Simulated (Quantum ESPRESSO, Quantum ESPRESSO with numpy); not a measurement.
# What limits the mobility in CsH (invented, h-BN type), part 2 of 2

Aim: how strongly do carriers in CsH (invented, h-BN type) couple to the lattice, and what mobility can be expected? The cell was relaxed beforehand at this level; its volume lies 19.3 % under that of the starting entry.

Quantum ESPRESSO 7.5; DFT LDA, scalar-relativistic, plane waves, PseudoDojo stringent norm-conserving pseudopotentials.

So far. Step 5 (Zone-centre phonons and dielectric response): The principal values of the ε∞ are 2.99, 2.99 and 3.15. Mean Born charge (rows field, columns displacement), before the sum rule: Cs1 1.01, H3 -1.02 e. Step 6 (Modes, infrared intensities and the static constant): The highest mode in this list at Γ, 557.1 cm⁻¹, is mostly motion of H (99 % of the kinetic energy). The infrared spectrum is led by the line at 557 cm⁻¹ (E_1u I), followed by 466 (A_2u I).

**8. Zone-centre modes with the field of longitudinal waves**

Input file dynmat.in:

```
&input
   fildyn = 'g.dyn'
   asr = 'simple'
   fileig = 'dynmat.eig'
   q(1) = 0.0
   q(2) = 0.0
   q(3) = 1.0
/
```

Run with:

```
dynmat.x -in dynmat.in > dynmat.out
```

Output:

```text
[banner, memory and clock lines left out]
Program DYNMAT v.7.5

     Reading Dynamical Matrix from file g.dyn
     ...Force constants read
     ...epsilon and Z* read

     Polarizability (A^3 units)
     multiply by 0.594865 for Clausius-Mossotti correction
        21.622323   -0.000000    0.000000
         0.000000   21.622323    0.000000
         0.000000   -0.000000   23.302767

     IR activities are in (D/A)^2/amu units

# mode   [cm-1]    [THz]      IR
    1      0.00    0.0000    0.0000
    2      0.00    0.0000    0.0000
    3      0.00    0.0000    0.0000
[...]
freq (    8) =      16.545798 [THz] =     551.908407 [cm-1]
[...]
freq (    9) =      16.545798 [THz] =     551.908407 [cm-1]
[...]
freq (   10) =      16.701958 [THz] =     557.117341 [cm-1]
[...]
freq (   11) =      16.701958 [THz] =     557.117341 [cm-1]
[...]
freq (   12) =      21.370984 [THz] =     712.859292 [cm-1]
[...]
(  0.000000   0.000000     0.000000   0.000000     0.707086   0.000000   )
 (  0.000000   0.000000     0.000000   0.000000     0.707086   0.000000   )
 **************************************************************************
```

Elapsed: 0.47 s, on 1 thread of Arm Neoverse V2, shared host; peak memory 0.22 GiB.

**9. Polaron and mobility models**

The masses and dielectric data now enter closed formulas: Feynman's polaron for polar coupling, and, with the potentials and the stiffness, relaxation times for acoustic, polar and impurity scattering.

This step: DFT LDA, scalar-relativistic, plane waves, PseudoDojo stringent norm-conserving pseudopotentials (Quantum ESPRESSO with numpy post-processing).

Numbers from this step:

```yaml
froehlich_estimate_of_the_gap_shift: -471 meV, zero-point, weak-coupling estimate
```

Parabolic valleys; elastic rates added, polar scattering with in-scattering (Rode's ladder). Electrons at 300 K, model:

```tsv
n = N_ionised (cm^-3)	mobility (cm²/Vs)	|S| (uV/K)	conductivity (S/cm)	power factor (uW/cm K²)
1.00e15	33.8	1370	0.00541	0.0102
1.00e16	33.2	1172	0.0532	0.0732
1.00e17	30.3	979	0.486	0.466
1.00e18	21.7	792	3.47	2.18
1.00e19	11.6	603	18.5	6.75
1.00e20	10.1	389	161	24.4
```

Parabolic valleys; elastic rates added, polar scattering with in-scattering (Rode's ladder). Holes at 300 K, model:

```tsv
n = N_ionised (cm^-3)	mobility (cm²/Vs)	|S| (uV/K)	conductivity (S/cm)	power factor (uW/cm K²)
1.00e15	73	1209	0.0117	0.0171
1.00e16	71	1013	0.114	0.117
1.00e17	61.6	821	0.986	0.664
1.00e18	38.6	635	6.19	2.49
1.00e19	19.6	441	31.4	6.09
1.00e20	18.1	227	290	15
```

Isotropic Froehlich model, one effective LO mode; binding, v, w, mass and radius near 0 K, while the mobility takes v and w at 300 K. Polarons, by row:

```tsv
carrier	Froehlich alpha	alpha hw (meV)	Feynman binding energy (meV)	v	w	model mass v²/w² (band masses)	radius (Å)	Hellwarth mobility at 300 K (cm²/Vs)
electron	2.98	267	280	3.38	2.51	1.82	6.02	7.35
hole	2.28	204	212	3.25	2.62	1.53	9.13	16
```

300 K, model. The mobility by carriers; values in cm²/Vs:

```tsv
carriers (cm^-3)	electron, mobility	hole, mobility
1.0e15	33.8	73
1.0e16	33.2	71
1.0e17	30.3	61.6
1.0e18	21.7	38.6
1.0e19	11.6	19.6
1.0e20	10.1	18.1
```

Models at n = N_ionised = 1e16 cm^-3; no intervalley or optical deformation scattering. Table of electron mobility by temperature; values in cm²/Vs:

```tsv
temperature (K)	Hellwarth polaron	acoustic	polar optical	impurity	total
100	2940	896	48200	1600	419
150	133	488	1570	2620	264
200	30.2	317	276	3740	126
300	7.35	172	44.1	6240	33.2
400	3.77	112	16.4	9020	13.9
500	2.58	80.2	8.77	12000	7.76
700	1.72	48.4	4.26	18600	3.89
```

Models at n = N_ionised = 1e16 cm^-3; no intervalley or optical deformation scattering. The hole mobility by temperature; values in cm²/Vs:

```tsv
temperature (K)	Hellwarth polaron	acoustic	polar optical	impurity	total
100	6370	5370	87600	1860	1070
150	288	2930	2850	3010	766
200	65.5	1900	501	4280	321
300	16	1030	80.2	7080	71
400	8.22	672	29.7	10200	27.9
500	5.6	481	15.9	13600	15.3
700	3.68	290	7.74	20900	7.51
```

Formulas: α = (e²/4πε₀ħ)(1/ε∞ − 1/ε₀)√(m/2ħω) with the density-of-states mass of one valley; Feynman's variational v and w at temperature (Ōsaka), with Hellwarth's mobility on the conductivity mass; acoustic rate ∝ D² kT g(E)/C; Brooks–Herring impurities; elastic rates added at each energy, and the polar term solved with its in-scattering on Rode's ladder of energies E ± ħω; hydrogenic level 13.6 eV · m/ε₀² on the conductivity mass. The relaxation-time rows were computed again from the same inputs, since a first pass had left out the in-scattering and read low.

The models took:

| Quantity | Value |
| --- | --- |
| masses from | DFT LDA, scalar-relativistic, plane waves, PseudoDojo stringent norm-conserving pseudopotentials  |
| coupling from | DFT LDA, scalar-relativistic, plane waves, PseudoDojo stringent norm-conserving pseudopotentials  |
| ε∞ | 3.043  |
| ε static | 5.877  |
| LO energy | 89.41 meV, effective (Hellwarth-Biaggio B) |
| longitudinal modulus | 18.5 GPa |
| potential reference | deepest semicore band  |
| electron DOS mass | 2.33 m_e, one valley and band |
| electron conductivity mass | 1.64 m_e |
| electron valleys or bands | 12  |
| electron deformation potential | 1.06 eV (0.5 at least) |
| hole DOS mass | 1.37 m_e, one valley and band |
| hole conductivity mass | 1.18 m_e |
| hole valleys or bands | 4  |
| hole deformation potential | 0.76 eV (0.5 at least) |

**10. Summary of results**

* electron polaron: α = 2.98, binding 280 meV, Hellwarth mobility (polar modes) 7.35 cm²/Vs at 300 K
* hole polaron: α = 2.28, binding 212 meV, Hellwarth mobility (polar modes) 16 cm²/Vs at 300 K
* electron mobility, model, 300 K, 1e17 cm⁻³: 30.3 cm²/Vs
* hole mobility, model, 300 K, 1e17 cm⁻³: 61.6 cm²/Vs
* Fröhlich estimate of the gap shift: -471 meV, zero-point, weak-coupling estimate

**Reading.** The relaxation-time mobilities include in-scattering, computed again from the inputs after a first pass without it. Both carriers couple with intermediate strength, and form large polarons of raised mass. The continuum model cannot tell whether a carrier traps itself on a few atoms, as holes do in many halides and oxides. Two models stand side by side: the polaron model dresses the carrier and counts polar modes alone, while the relaxation-time model keeps the bare mass and adds acoustic and impurity scattering, so their mobilities need not agree. Hellwarth's formula also reads low where kT is well under the phonon energy, by about 3kT/2ħω. For electrons at 300 K and 1e16 cm⁻³ the polar optical scattering limits the model's mobility. For holes at 300 K and 1e16 cm⁻³ the polar optical scattering limits the model's mobility. The pressure coefficient in the table follows from the strain along each axis, since pressure strains this cell unevenly. The masses differ strongly by direction, which one averaged mobility hides. These are closed-form models on parabolic, isotropic bands, good for trends. They leave out intervalley, optical deformation and piezoelectric scattering, so where polar coupling is weak the mobilities can be several times too high, for holes up to ten times. Semilocal functionals usually give gaps that are too small, and light masses that are too light along with them. Spin–orbit coupling is left out, which can shift and split bands of the heavier elements. The structure was built on a prototype and is not known to exist; its stability against other structures was not tested. Below cubic symmetry pressure strains the axes unequally, so the pressure coefficient is built from the potentials along the axes and differs from −a/B.

[Launcher and loader lines and one remark on files are left out of these logs.]

[Logs are printed without paths, hosts, clocks, repeated set-up lines and the standing remarks that a program may print on its own settings, such as how far it seeks lower states.]

[Hosts, paths, dates, database ids (printed as entryN), source tags and the programs' standing remarks are cut or masked in the printed files.]
